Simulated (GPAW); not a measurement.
# Settings that the conductance of a C chain with one bond drawn out by 1.4 Å needs, part 3 of 4

Wanted: a convergence study of zero-bias transport through a C chain with one bond drawn out by 1.4 Å, with run times.

GPAW 26.7.0; GPAW LCAO, PAW setups; Landauer transmission from Green's functions with principal layers (ASE), zero bias.

So far, transmission at the Fermi level (one spin): step 2 (the reference run) 0.0428; step 8 (broadening 1.00e-6 eV) 0.0429; step 9 (broadening 0.001 eV) 0.0427; step 10 (broadening 0.01 eV) 0.0410; step 11 (broadening 0.05 eV) 0.0343.

## (13) Varying the periods in a principal layer

A principal layer must be long enough that orbitals couple only to the neighbouring layers.

This step: GPAW LCAO, PAW setups; Landauer transmission from Green's functions with principal layers (ASE), zero bias (GPAW 26.7.0).

run.py reads:

```python
import json
import numpy as np
from ase import Atoms
from ase.transport.calculators import TransportCalculator
from gpaw import GPAW, FermiDirac
from gpaw.lcao.tools import get_lcao_hamiltonian
from scipy.linalg import eigh

# The junction with lead layers at both ends, along the third cell vector
device = Atoms(
    ['C', 'C', 'C', 'C', 'C', 'C', 'C', 'C', 'C', 'C', 'C', 'C'],
    positions=[
        [4.50000, 4.50000, 0.64000],
        [4.50000, 4.50000, 1.92000],
        [4.50000, 4.50000, 3.20000],
        [4.50000, 4.50000, 4.48000],
        [4.50000, 4.50000, 5.76000],
        [4.50000, 4.50000, 7.04000],
        [4.50000, 4.50000, 9.72000],
        [4.50000, 4.50000, 11.00000],
        [4.50000, 4.50000, 12.28000],
        [4.50000, 4.50000, 13.56000],
        [4.50000, 4.50000, 14.84000],
        [4.50000, 4.50000, 16.12000]],
    cell=[[9.0, 0.0, 0.0], [0.0, 9.0, 0.0], [0.0, 0.0, 16.76]],
    pbc=True)

# One principal layer of the lead: the first 2 atoms of the device
lead = Atoms(
    ['C', 'C'],
    positions=[
        [4.50000, 4.50000, 0.64000],
        [4.50000, 4.50000, 1.92000]],
    cell=[[9.0, 0.0, 0.0], [0.0, 9.0, 0.0], [0.0, 0.0, 2.56]],
    pbc=True)

settings = dict(mode='lcao', basis='dzp', xc='LDA', h=0.2,
                occupations=FermiDirac(0.1), maxiter=250,
                mixer=dict(beta=0.1, nmaxold=8, weight=100.0),
                convergence=dict(density=0.0001))
energies = np.arange(-3, 3 + 1e-9, 0.075)
eta = 0.0001
n1, n2 = 1, 1
# k and -k transmit alike, so half of the mesh across the current serves
mesh = [(i, j) for i in range(n1) for j in range(n2) if (i, j) <= (-i % n1, -j % n2)]
weights = np.array([1 if (i, j) == (-i % n1, -j % n2) else 2 for i, j in mesh]) / (n1 * n2)

# [... helper functions left out ...]
fermi_lead = ground_state(lead, (1, 1, 43), 'lead.txt')
fermi_device = ground_state(device, (1, 1, 5), 'device.txt')
# [... loop over the mesh left out, but for ...]
        # Shift the lead onto the potential of the device's first layer
        shift = ((H[:, 0, 0] - H0[:, 0, 0]) / S0[0, 0]).real.mean()
# [...]
kT = 8.617333e-5 * 77
bias = [0.1, 0.2, 0.5, 1.0, 1.5, 2.0]
# [... integrals and printing left out ...]
```

Started as:

```
$ OMP_NUM_THREADS=1 OPENBLAS_NUM_THREADS=1 python run.py
```

The log of the run:

```text
LinAlgError: The leading minor of order 18 of B is not positive definite. The factorization of B could not be completed and no eigenvalues or eigenvectors were computed.
```

Wall time 10 s (1 thread of AMD EPYC 9R45, shared host); peak memory 0.53 GiB.

The run ended with an error.

The program's message: “LinAlgError: The leading minor of order 18 of B is not positive definite. The factorization of B could not be completed and no eigenvalues or eigenvectors were computed.”

## (14) Varying the periods in a principal layer

Changes to run.py since step 13:

```diff
@@ -27,9 +27,10 @@
 
-# One principal layer of the lead: the first 2 atoms of the device
+# One principal layer of the lead: the first 3 atoms of the device
 lead = Atoms(
-    ['C', 'C'],
+    ['C', 'C', 'C'],
     positions=[
         [4.50000, 4.50000, 0.64000],
-        [4.50000, 4.50000, 1.92000]],
-    cell=[[9.0, 0.0, 0.0], [0.0, 9.0, 0.0], [0.0, 0.0, 2.56]],
+        [4.50000, 4.50000, 1.92000],
+        [4.50000, 4.50000, 3.20000]],
+    cell=[[9.0, 0.0, 0.0], [0.0, 9.0, 0.0], [0.0, 0.0, 3.84]],
     pbc=True)
@@ -48,3 +49,3 @@
 # [... helper functions left out ...]
-fermi_lead = ground_state(lead, (1, 1, 43), 'lead.txt')
+fermi_lead = ground_state(lead, (1, 1, 29), 'lead.txt')
 fermi_device = ground_state(device, (1, 1, 5), 'device.txt')
```

The log of the run:

```text
basis functions: device 156, principal layer 39
Fermi level: lead -4.4318 eV, device -5.1275 eV; lead shifted by 0.2511 eV
largest coupling past the next layer 3.43e-02 eV, largest misfit of the first layer 0.110 eV
  E-E_F (eV)   T (one spin)  [channel counts left out]
    -3.000    3.9311e-03
    -2.925    4.1936e-03
    -2.850    4.4629e-03
    -2.775    4.7937e-03
    -2.700    5.7738e-03
    -2.625    3.5141e-01
    -2.550    1.4388e-02
    -2.475    9.8642e-03
    -2.400    9.2707e-03
    -2.325    9.3587e-03
    -2.250    9.6951e-03
    -2.175    1.0163e-02
    -2.100    1.0721e-02
    -2.025    1.1350e-02
    -1.950    1.2043e-02
    -1.875    1.2795e-02
[...]
2.475    6.0942e-02
     2.550    6.1824e-02
     2.625    6.2763e-02
     2.700    6.3759e-02
     2.775    6.4814e-02
     2.850    6.5927e-02
     2.925    6.7100e-02
     3.000    6.8333e-02
conductance at 77 K: 0.046298 G0 a cell; thermopower 6.678 uV/K
current from the zero-bias T(E) at 0.1 V: 0.38066 uA
current from the zero-bias T(E) at 0.2 V: 0.80846 uA
current from the zero-bias T(E) at 0.5 V: 1.8668 uA
current from the zero-bias T(E) at 1.0 V: 3.521 uA
current from the zero-bias T(E) at 1.5 V: 5.1187 uA
current from the zero-bias T(E) at 2.0 V: 6.6509 uA
```

The job ended after 12 s (1 thread; peak memory 0.54 GiB).

Numbers from this step:

```yaml
conductance: 0.04630 G₀
thermopower: 6.678 μV/K
largest_coupling_past_the_next_principal_layer: 0.03430 eV
largest_misfit_of_the_first_principal_layer: 0.1105 eV
shift_that_aligns_the_lead: 0.2511 eV
basis_functions_of_a_principal_layer: 39
transmission_at_the_fermi_level_one_spin: 0.04495
```

One spin. Transmission, zone mean against energy, zero at the Fermi level:

```
energy (eV)  transmission, zone mean
      -3.00                  0.00393
      -2.85                  0.00446
      -2.70                  0.00577
      -2.62                    0.351
      -2.55                   0.0144
      -2.33                  0.00936
      -2.17                   0.0102
      -2.02                   0.0114
      -1.88                   0.0128
      -1.73                   0.0145
      -1.57                   0.0164
      -1.35                   0.0197
      -1.20                   0.0221
      -1.05                   0.0248
      -0.90                   0.0276
      -0.75                   0.0305
      -0.60                   0.0334
      -0.38                   0.0379
      -0.23                   0.0413
      -0.07                   0.0732
       0.00                   0.0449
       0.07                   0.0439
       0.23                   0.0458
       0.38                   0.0475
       0.60                   0.0494
       0.75                   0.0504
       0.90                   0.0512
       1.05                   0.0519
       1.20                   0.0525
       1.35                   0.0531
       1.57                   0.0541
       1.73                   0.0548
       1.88                   0.0557
       2.02                   0.0567
       2.17                   0.0579
       2.33                   0.0593
       2.55                   0.0618
       2.70                   0.0638
       2.85                   0.0659
       3.00                   0.0683
```

Not self-consistent under bias; the bias window is split evenly. Current through one cell, from the zero-bias transmission against bias:

```
bias (V)  current through one cell, from the zero-bias transmission (μA)
   0.100                                                           0.381
   0.200                                                           0.808
   0.500                                                            1.87
   1.000                                                            3.52
   1.500                                                            5.12
   2.000                                                            6.65
```

The conductance, 0.0463 G₀, lies 8.1 % above that of the base run. Couplings past the next layer reach 0.034 eV, too large to drop without error; the matrix elements of the cell's first layer differ from the bulk lead's by up to 0.11 eV. That layer keeps its own values in the calculation, and only beyond it is the lead taken as perfect.

## (15) Periods in a principal layer

Changes to run.py since step 14:

```diff
@@ -27,5 +27,5 @@
 
-# One principal layer of the lead: the first 3 atoms of the device
+# One principal layer of the lead: the first 5 atoms of the device
 lead = Atoms(
-    ['C', 'C', 'C'],
+    ['C', 'C', 'C', 'C', 'C'],
     positions=[
@@ -33,4 +33,6 @@
         [4.50000, 4.50000, 1.92000],
-        [4.50000, 4.50000, 3.20000]],
-    cell=[[9.0, 0.0, 0.0], [0.0, 9.0, 0.0], [0.0, 0.0, 3.84]],
+        [4.50000, 4.50000, 3.20000],
+        [4.50000, 4.50000, 4.48000],
+        [4.50000, 4.50000, 5.76000]],
+    cell=[[9.0, 0.0, 0.0], [0.0, 9.0, 0.0], [0.0, 0.0, 6.4]],
     pbc=True)
@@ -49,3 +51,3 @@
 # [... helper functions left out ...]
-fermi_lead = ground_state(lead, (1, 1, 29), 'lead.txt')
+fermi_lead = ground_state(lead, (1, 1, 18), 'lead.txt')
 fermi_device = ground_state(device, (1, 1, 5), 'device.txt')
```

The log of the run:

```text
basis functions: device 156, principal layer 65
Fermi level: lead -4.4504 eV, device -5.1275 eV; lead shifted by 0.2335 eV
largest coupling past the next layer 2.41e-08 eV, largest misfit of the first layer 0.664 eV
  E-E_F (eV)   T (one spin)  [channel counts left out]
    -3.000    3.7633e-03
    -2.925    4.1029e-03
    -2.850    4.4631e-03
[...]
2.925    6.6508e-02
     3.000    6.7728e-02
conductance at 77 K: 0.042835 G0 a cell; thermopower -0.6244 uV/K
current from the zero-bias T(E) at 0.1 V: 0.33181 uA
current from the zero-bias T(E) at 0.2 V: 0.6634 uA
current from the zero-bias T(E) at 0.5 V: 1.6543 uA
current from the zero-bias T(E) at 1.0 V: 3.2798 uA
current from the zero-bias T(E) at 1.5 V: 4.8536 uA
current from the zero-bias T(E) at 2.0 V: 6.3624 uA
```

The job ended after 14 s (1 thread; peak memory 0.56 GiB).

One spin. Transmission, zone mean against energy, zero at the Fermi level:

energy (eV), transmission, zone mean and a bar:
```
  -3.0000     0.0038 
  -2.7750     0.0048 #
  -2.4750     0.0066 #
  -2.2500     0.0083 ##
  -2.0250     0.0103 ###
  -1.7250     0.0136 #####
  -1.5000     0.0166 ######
  -1.2750     0.0200 ########
  -0.9750     0.0253 ##########
  -0.7500     0.0296 ############
  -0.5250     0.0339 ##############
  -0.2250     0.0393 #################
   0.0000     0.0428 ##################
   0.2250     0.0457 ####################
   0.5250     0.0485 #####################
   0.7500     0.0500 ######################
   0.9750     0.0512 ######################
   1.2750     0.0524 #######################
   1.5000     0.0533 #######################
   1.7250     0.0544 ########################
   2.0250     0.0563 #########################
   2.2500     0.0581 ##########################
   2.4750     0.0607 ###########################
   2.7750     0.0642 ############################
   3.0000     0.0677 ##############################
```

The conductance equals that of the base run to 0.2 %. Couplings past the next layer reach 2.4e-8 eV, small enough to drop; the matrix elements of the cell's first layer differ from the bulk lead's by up to 0.66 eV. That layer keeps its own values in the calculation, and only beyond it is the lead taken as perfect.

## (16) Convergence in the periods in a principal layer

The runs and the base run on one axis.

This step: convergence of the conductance (GPAW 26.7.0).

The conductance by periods in a principal layer:

```
periods in a principal layer  conductance (G₀)
                       3.000            0.0463
                       4.000            0.0428
                       5.000            0.0428
```

## (17) Varying the density threshold: conv = 0.1

The Hamiltonian is taken from the last density. The density threshold is one of the tests that end the cycle; the energy must settle too, so a loose value may not be the test that decides.

This step: GPAW LCAO, PAW setups; Landauer transmission from Green's functions with principal layers (ASE), zero bias (GPAW 26.7.0).

Changes to run.py since step 15:

```diff
@@ -27,5 +27,5 @@
 
-# One principal layer of the lead: the first 5 atoms of the device
+# One principal layer of the lead: the first 4 atoms of the device
 lead = Atoms(
-    ['C', 'C', 'C', 'C', 'C'],
+    ['C', 'C', 'C', 'C'],
     positions=[
@@ -34,5 +34,4 @@
         [4.50000, 4.50000, 3.20000],
-        [4.50000, 4.50000, 4.48000],
-        [4.50000, 4.50000, 5.76000]],
-    cell=[[9.0, 0.0, 0.0], [0.0, 9.0, 0.0], [0.0, 0.0, 6.4]],
+        [4.50000, 4.50000, 4.48000]],
+    cell=[[9.0, 0.0, 0.0], [0.0, 9.0, 0.0], [0.0, 0.0, 5.12]],
     pbc=True)
@@ -42,3 +41,3 @@
                 mixer=dict(beta=0.1, nmaxold=8, weight=100.0),
-                convergence=dict(density=0.0001))
+                convergence=dict(density=0.1))
 energies = np.arange(-3, 3 + 1e-9, 0.075)
@@ -51,3 +50,3 @@
 # [... helper functions left out ...]
-fermi_lead = ground_state(lead, (1, 1, 18), 'lead.txt')
+fermi_lead = ground_state(lead, (1, 1, 22), 'lead.txt')
 fermi_device = ground_state(device, (1, 1, 5), 'device.txt')
```

The log of the run:

```text
basis functions: device 156, principal layer 52
Fermi level: lead -4.4546 eV, device -5.1255 eV; lead shifted by 0.2262 eV
largest coupling past the next layer 1.02e-04 eV, largest misfit of the first layer 0.148 eV
  E-E_F (eV)   T (one spin)  [channel counts left out]
    -3.000    3.7484e-03
    -2.925    4.0865e-03
    -2.850    4.4456e-03
    -2.775    4.8269e-03
    -2.700    5.2318e-03
    -2.625    5.6621e-03
    -2.550    6.1195e-03
    -2.475    6.6059e-03
    -2.400    7.1233e-03
    -2.325    7.6739e-03
    -2.250    8.2598e-03
    -2.175    8.8834e-03
    -2.100    9.5469e-03
    -2.025    1.0253e-02
    -1.950    1.1003e-02
    -1.875    1.1799e-02
[...]
2.475    6.0364e-02
     2.550    6.1236e-02
     2.625    6.2162e-02
     2.700    6.3145e-02
     2.775    6.4185e-02
     2.850    6.5283e-02
     2.925    6.6438e-02
     3.000    6.7652e-02
conductance at 77 K: 0.042635 G0 a cell; thermopower -0.6252 uV/K
current from the zero-bias T(E) at 0.1 V: 0.33026 uA
current from the zero-bias T(E) at 0.2 V: 0.66031 uA
current from the zero-bias T(E) at 0.5 V: 1.647 uA
current from the zero-bias T(E) at 1.0 V: 3.2656 uA
current from the zero-bias T(E) at 1.5 V: 4.8335 uA
current from the zero-bias T(E) at 2.0 V: 6.3375 uA
```

Elapsed: 11 s, on 1 thread; peak memory 0.55 GiB.

Numbers from this step:

```
conductance                                    : 0.04263 G₀
largest coupling past the next principal layer : 1.02e-4 eV
largest misfit of the first principal layer    : 0.1475 eV
shift that aligns the lead                     : 0.2262 eV
basis functions of a principal layer           : 52
transmission at the Fermi level (one spin)     : 0.04264
```

One spin. Transmission, zone mean against energy, zero at the Fermi level:

energy (eV), transmission, zone mean and a bar:
```
  -3.0000     0.0037 
  -2.7750     0.0048 #
  -2.4750     0.0066 #
  -2.2500     0.0083 ##
  -2.0250     0.0103 ###
  -1.7250     0.0135 #####
  -1.5000     0.0165 ######
  -1.2750     0.0200 ########
  -0.9750     0.0253 ##########
  -0.7500     0.0295 ############
  -0.5250     0.0338 ##############
  -0.2250     0.0392 #################
   0.0000     0.0426 ##################
   0.2250     0.0456 ####################
   0.5250     0.0484 #####################
   0.7500     0.0499 ######################
   0.9750     0.0510 ######################
   1.2750     0.0523 #######################
   1.5000     0.0532 #######################
   1.7250     0.0543 ########################
   2.0250     0.0562 #########################
   2.2500     0.0581 #########################
   2.4750     0.0604 ###########################
   2.7750     0.0642 ############################
   3.0000     0.0677 ##############################
```

Not self-consistent under bias; the bias window is split evenly. Current through one cell, from the zero-bias transmission against bias:

```
bias (V)  current through one cell, from the zero-bias transmission (μA)
   0.100                                                           0.330
   0.200                                                           0.660
   0.500                                                            1.65
   1.000                                                            3.27
   1.500                                                            4.83
   2.000                                                            6.34
```

The conductance, 0.0426 G₀, lies 0.5 % below that of the base run.

## (18) Density threshold: conv = 0.01

Changes to run.py since step 17:

```diff
@@ -41,3 +41,3 @@
                 mixer=dict(beta=0.1, nmaxold=8, weight=100.0),
-                convergence=dict(density=0.1))
+                convergence=dict(density=0.01))
 energies = np.arange(-3, 3 + 1e-9, 0.075)
```

The log of the run:

```text
basis functions: device 156, principal layer 52
Fermi level: lead -4.4546 eV, device -5.1255 eV; lead shifted by 0.2262 eV
largest coupling past the next layer 1.02e-04 eV, largest misfit of the first layer 0.148 eV
  E-E_F (eV)   T (one spin)  [channel counts left out]
    -3.000    3.7484e-03
    -2.925    4.0865e-03
    -2.850    4.4456e-03
    -2.775    4.8269e-03
    -2.700    5.2318e-03
    -2.625    5.6621e-03
    -2.550    6.1195e-03
    -2.475    6.6059e-03
    -2.400    7.1233e-03
    -2.325    7.6739e-03
    -2.250    8.2598e-03
    -2.175    8.8834e-03
    -2.100    9.5469e-03
    -2.025    1.0253e-02
    -1.950    1.1003e-02
    -1.875    1.1799e-02
[...]
2.475    6.0364e-02
     2.550    6.1236e-02
     2.625    6.2162e-02
     2.700    6.3145e-02
     2.775    6.4185e-02
     2.850    6.5283e-02
     2.925    6.6438e-02
     3.000    6.7652e-02
conductance at 77 K: 0.042635 G0 a cell; thermopower -0.6252 uV/K
current from the zero-bias T(E) at 0.1 V: 0.33026 uA
current from the zero-bias T(E) at 0.2 V: 0.66031 uA
current from the zero-bias T(E) at 0.5 V: 1.647 uA
current from the zero-bias T(E) at 1.0 V: 3.2656 uA
current from the zero-bias T(E) at 1.5 V: 4.8335 uA
current from the zero-bias T(E) at 2.0 V: 6.3375 uA
```

It took 11 s on 1 thread; peak memory 0.55 GiB.

One spin. The transmission, zone mean by energy, zero at the Fermi level:

energy (eV), transmission, zone mean and a bar:
```
    -3.00     0.0037 
    -2.77     0.0048 #
    -2.55     0.0061 #
    -2.40     0.0071 ##
    -2.17     0.0089 ##
    -1.95     0.0110 ###
    -1.73     0.0135 #####
    -1.57     0.0155 ######
    -1.35     0.0188 #######
    -1.12     0.0225 #########
    -0.90     0.0267 ###########
    -0.75     0.0295 ############
    -0.53     0.0338 ##############
    -0.30     0.0379 ################
    -0.07     0.0415 ##################
     0.00     0.0426 ##################
     0.07     0.0437 ###################
     0.30     0.0463 ####################
     0.53     0.0484 #####################
     0.75     0.0499 ######################
     0.90     0.0507 ######################
     1.12     0.0517 ######################
     1.35     0.0526 #######################
     1.57     0.0535 #######################
     1.73     0.0543 ########################
     1.95     0.0557 ########################
     2.17     0.0574 #########################
     2.40     0.0595 ##########################
     2.55     0.0612 ###########################
     2.77     0.0642 ############################
     3.00     0.0677 ##############################
```

Not self-consistent under bias; the bias window is split evenly. The current through one cell, from the zero-bias transmission by bias:

```
bias (V)  current through one cell, from the zero-bias transmission (μA)
   0.100                                                           0.330
   0.200                                                           0.660
   0.500                                                            1.65
   1.000                                                            3.27
   1.500                                                            4.83
   2.000                                                            6.34
```

The conductance, 0.0426 G₀, lies 0.5 % below that of the base run.

(Continued in part 4 of 4.)

[Logs are printed without paths, hosts, clocks, repeated set-up lines and the standing remarks that a program may print on its own settings, such as how far it seeks lower states.]

[Hosts, paths, dates, database ids (printed as entryN), source tags and the programs' standing remarks are cut or masked in the printed files.]
